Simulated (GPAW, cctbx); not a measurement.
# Bonding in TiPd as X-rays see it

Aim: compute the bonding part of the density of TiPd, find which reflections carry it, and see how it biases an ordinary refinement.

The structure was built from the caesium chloride structure type, with a starting volume within about 10 % of a database entry's, and then relaxed; it need not be the stable form. All numbers below are calculated.

## Step 1: Find the equilibrium geometry

The density hangs on the geometry, so cell and atoms are relaxed first, with the symmetry held. The cutoff is set higher than for the density because stress converges slowly with plane waves.

Settings: GPAW 26.7.0, PBE, 570 eV, 6×6×6 k-points, Fermi–Dirac width 0.1 eV, BFGS to 0.03 eV/Å.

```text
cell
1.0
     3.088823000    0.000000000    0.000000000
     0.000000000    3.088823000    0.000000000
     0.000000000    0.000000000    3.088823000
Ti Pd
1 1
Direct
0.000000000 0.000000000 0.000000000
0.500000000 0.500000000 0.500000000
```

```console
$ OMP_NUM_THREADS=1 mpirun -n 4 gpaw python run.py > gpaw.log
```

```text
BFGS:    0      -11.410819        1.393880
BFGS:    1      -11.480751        0.857490
BFGS:    2      -11.529225        0.078196
BFGS:    3      -11.529994        0.005589
cell  3.1748 3.1748 3.1748  90.00 90.00 90.00
volume 32.001 A^3, largest force 0.000 eV/A, largest stress 0.06 GPa
```

After 3 steps the volume has changed by +8.6 % and the energy by -0.119 eV; the largest stress left is 0.06 GPa. It took 12 s on 4 cores of Arm Neoverse V2 (shared host), peak memory 0.73 GiB.

Relaxed structure: Pm-3m (no. 221), a = 3.1748 Å, b = 3.1748 Å, c = 3.1748 Å, α = 90.00°, β = 90.00°, γ = 90.00°.

```csv
atom,mult.,x,y,z
Pd1,1,1/2,1/2,1/2
Ti1,1,0,0,0
```

## Step 2: The all-electron density

X-rays see the whole electron density, so the PAW density is rebuilt with its core regions. Subtracting spherical free atoms from the same code cancels the cores and leaves the deformation density Δρ, the part due to bonding.

Settings: PBE, 450 eV, 7×7×7 k-points, Fermi–Dirac width 0.1 eV; primitive cell of 2 atoms.

```console
$ OMP_NUM_THREADS=1 mpirun -n 4 gpaw python run.py > gpaw.log
```

```text
|iter:   1|       0s |  -16.682680 | +0.15 |       |
|iter:   2|       0s |  -12.939732 | -0.96 | -0.66 |
|iter:   3|       0s |  -12.135982 | -1.49 | -1.04 |
...
|iter:  10|       1s |  -11.451377c| -6.05 | -3.45 |
|iter:  11|       1s |  -11.451411c| -6.34 | -3.78 |
|iter:  12|       1s |  -11.451411c| -7.72c| -5.07c|
```

```text
grid (32, 32, 32)  electrons 68.000  moved by bonding 0.652 e
deformation density beyond 0.5 A of the nuclei: max 0.047, min -0.277 e/A^3
atom        x       y       z   Voronoi charge  moment
Pd1    0.5000  0.5000  0.5000      0.143       0.00
Ti2    0.0000  0.0000  0.0000     -0.143       0.00
mean inner potential of superposed free atoms 24.368 V
total magnetic moment 0.000 muB
```

Deformation density in a plane through the shortest contact of the Pd atom at the origin, in 0.01 e/Å³ (clipped at ±99); x from -1.6 to 4.3 Å, y from 2.4 down to -2.4 Å:

```text
  . -22  -1   4   1   0   .   .  -1   2   4  -7 -24   .   . -19
-17  -9   2   4   1  -2   1  -7  -4   1   4   0 -14 -26 -16  -8
 -3   2   4   4   3   2   1  -1  -1   1   3   4   1  -3  -2   2
  4   5   4   3   3   4   4   3   2   1   1   2   4   4   4   5
  3   4   1  -8 -13  -8   1   4   2  -1  -4  -2   0   1   4   4
  3   4  -8 -16   . -25  -9   4   3  -2  -9   .   0  -1   3   3
  3   4 -13   .   .   . -15   3   3   0   .   .   .   0   3   2
  2   4  -8 -25   . -14  -9   3   3  -1   0   .  -8  -2   3   3
  2   4   2  -8 -13  -8   0   4   4   1   0  -2  -4  -1   2   4
  1   3   4   4   3   3   4   5   4   4   4   2   1   1   2   3
 -1  -1   1   2   3   4   4   2  -3  -3   2   4   3   1  -1  -1
 -4  -7   1  -2   1   4   3  -8 -16 -26 -13   1   4   1  -5  -7
 -1   .   .   0   0   4   0 -20   .   . -25  -5   4   2  -1   .
```

Atoms in or within 0.15 Å of the plane: Pd (0.0, 0.0), Ti (2.8, 0.0) Å. Dots mark points within about 0.45 Å of a nucleus; large values next to them are atomic features.

Ti gains most (-0.14 e) and Pd loses most (+0.14 e), which isn't the order of electronegativity: valence and coordination count too, and Voronoi cells cut space at the midplane whatever the atoms' sizes. Along the shortest contact from the Pd atom at the map's origin, Pd–Ti at 2.75 Å, Δρ is +0.04 e/Å³ at the midpoint: little piles up between the atoms, as is usual in a metallic crystal, which this run finds. At the midpoints of other shortest contacts it is +0.05 (Pd–Pd, 3.17 Å) and +0.01 (Ti–Ti, 3.17 Å) e/Å³. Point values carry grid noise of about 0.01 e/Å³. The run needed 12 iterations, 5 s.

## Step 3: Structure factors

The Fourier components of Δρ, added to those of the free atoms, give the static X-ray structure factors; the Mott–Bethe relation turns them into the Fourier components V of the potential that fast electrons feel.

```text
static structure factors of the conventional cell: F in electrons, V (Mott-Bethe) in volts
   h  k  l      d  |F| table  |F| free   |F| DFT   change   |V| free  |V| DFT  change %
   0  1  0  3.1748    22.513    22.447    22.206   -0.242     2.241    2.590     15.6
   0  1  1  2.2449    51.246    51.157    50.749   -0.407    12.158   12.453      2.4
   1  1  1  1.8330    19.059    19.078    18.920   -0.158     2.369    2.445      3.2
   0  2  0  1.5874    43.579    43.575    43.443   -0.132     8.816    8.863      0.5
   0  2  1  1.4198    17.094    17.113    17.123    0.010     1.989    1.986     -0.1
   1  2  1  1.2961    38.691    38.742    38.805    0.063     7.040    7.025     -0.2
   0  2  2  1.1225    35.292    35.379    35.461    0.082     5.887    5.872     -0.3
   1  2  2  1.0583    14.866    14.904    14.957    0.053     1.459    1.451     -0.6
   0  3  0  1.0583    14.866    14.904    15.007    0.103     1.459    1.443     -1.1
   0  3  1  1.0040    32.823    32.917    32.966    0.050     5.065    5.058     -0.1
   1  3  1  0.9572    14.143    14.176    14.242    0.065     1.289    1.281     -0.7
   2  2  2  0.9165    30.963    31.037    31.079    0.041     4.447    4.442     -0.1
```

The largest X-ray change is -0.41 e on 011, 0.8 % of |F|. For electrons V goes as (Z − F)/g², so a change of F counts against Z − F, which is small at low angle and wherever the atoms' terms cancel: |V| of 010 moves by +15.6 % (2.24 to 2.59 V) against -1.1 % in |F|. The last three rows change by 0.07 e or less, against 0.41 e at the top: the effect is concentrated at low angle. The tabulated Hartree–Fock atoms differ from the free DFT atoms by up to 0.09 e, so the choice of reference atom matters too.

## Step 4: The functional ladder

The same geometry is run with other functionals, to see whether the bonding signal is larger than the spread between approximations. Free atoms are LDA for LDA and PBE otherwise; meta-GGAs and hybrids keep PBE cores. Any other changed setting is in the row's label.

```csv
run,ΔF 011 (e),ΔF 010 (e),ΔF 111 (e),q(Ti) (e),moved (e),time
PBE,-0.407,-0.242,-0.158,-0.143,0.652,5 s
LDA,-0.402,-0.237,-0.162,-0.134,0.634,5.5 s
revPBE,-0.403,-0.237,-0.157,-0.139,0.648,5.2 s
r2SCAN,-0.419,-0.192,-0.151,-0.097,0.664,9.3 s
PBE 300 eV,-0.417,-0.243,-0.156,-0.142,0.677,5.8 s
PBE 650 eV,-0.407,-0.242,-0.158,-0.143,0.656,8.3 s
PBE 3×3×3,-0.378,-0.271,-0.178,-0.165,0.645,5.3 s
PBE 150 eV (unsound),-0.568,-0.121,-0.106,-0.041,0.840,4.2 s
```

At the base's settings ΔF(011) spans -0.419 to -0.402 e, a spread of 4 % of the PBE value; over the three listed reflections the spread is at most 21 %, so sign and size hold across the functionals. The run marked unsound (cutoff far too low) misses ΔF(011) by 0.161 e. Times are from shared hosts.

## Step 5: Refining ordinary atoms against data with bonding

Routine crystallography fits spherical atoms. To see the bias, intensities are simulated from tabulated atoms plus the DFT change ΔF, so that bonding alone can misfit (2102 reflections of the full sphere, merged to the counts below, to 0.4 Å, 1.5 % proportional noise plus counting noise, assumed isotropic U as listed, Δρ smeared by the mean U) and refined with cctbx over different ranges.

| range | data | R1 | GooF | U Pd1 (true 0.0064) | U Ti1 (true 0.0083) | largest shift (Å) | Δρ max, min (e/Å³) |
| --- | --- | --- | --- | --- | --- | --- | --- |
| all data | 78 | 0.0032 | 1.25 | 0.0064 | 0.0083 | 0.0000 | 0.13, -0.31 |
| low resolution, d > 0.84 | 14 | 0.0037 | 1.90 | 0.0060 | 0.0080 | 0.0000 | 0.09, -0.13 |
| high order, d < 0.75 | 61 | 0.0020 | 0.83 | 0.0064 | 0.0083 | 0.0000 | 0.12, -0.11 |
| occupancies free, d > 0.7 | 21 | 0.0041 | 1.90 | 0.0062 | 0.0083 | 0.0000 | 0.08, -0.21 |

With all data GooF is 1.25, diluted by the many high-angle data; the misfit shows at low resolution; the top residual peak, near noise level, lies 1.01 Å from Ti and 1.74 Å from Pd. U of Pd1 is off by -6 % at low resolution and by +0 % from high-order data, where mostly the cores scatter (GooF 0.83). Symmetry fixes every coordinate, so the shifts are zero by construction. With Pd1 held at 1 and the scale free, the other occupancies refine to Ti1 1.001(0.005), within three s.u. of full.

## Step 6: Answer

Bonding moves 0.65 e in the primitive cell of TiPd and changes the structure factors of the conventional cell in the table above by at most 0.41 e (011, 0.8 %), and among reflections above 2 % of the strongest by up to 1.1 % (010). The shortest bond, Pd–Ti, has Δρ = +0.04 e/Å³ at its midpoint, with no localised bond charge. At the base's settings ΔF(011) spans -0.419 to -0.402 e, a spread of 4 % of the PBE value; over the three listed reflections the spread is at most 21 %, so sign and size hold across the functionals. With all data GooF is 1.25, diluted by the many high-angle data. Limits: static density, frozen cores, no spin–orbit coupling.

[Outputs are excerpts: Python notices, other lines and further rows are left out; steps that failed or that the build refused (PBEsol, TPSS) are not shown.]

[Logs are printed without paths, hosts, clocks, repeated set-up lines and the standing remarks that a program may print on its own settings, such as how far it seeks lower states.]
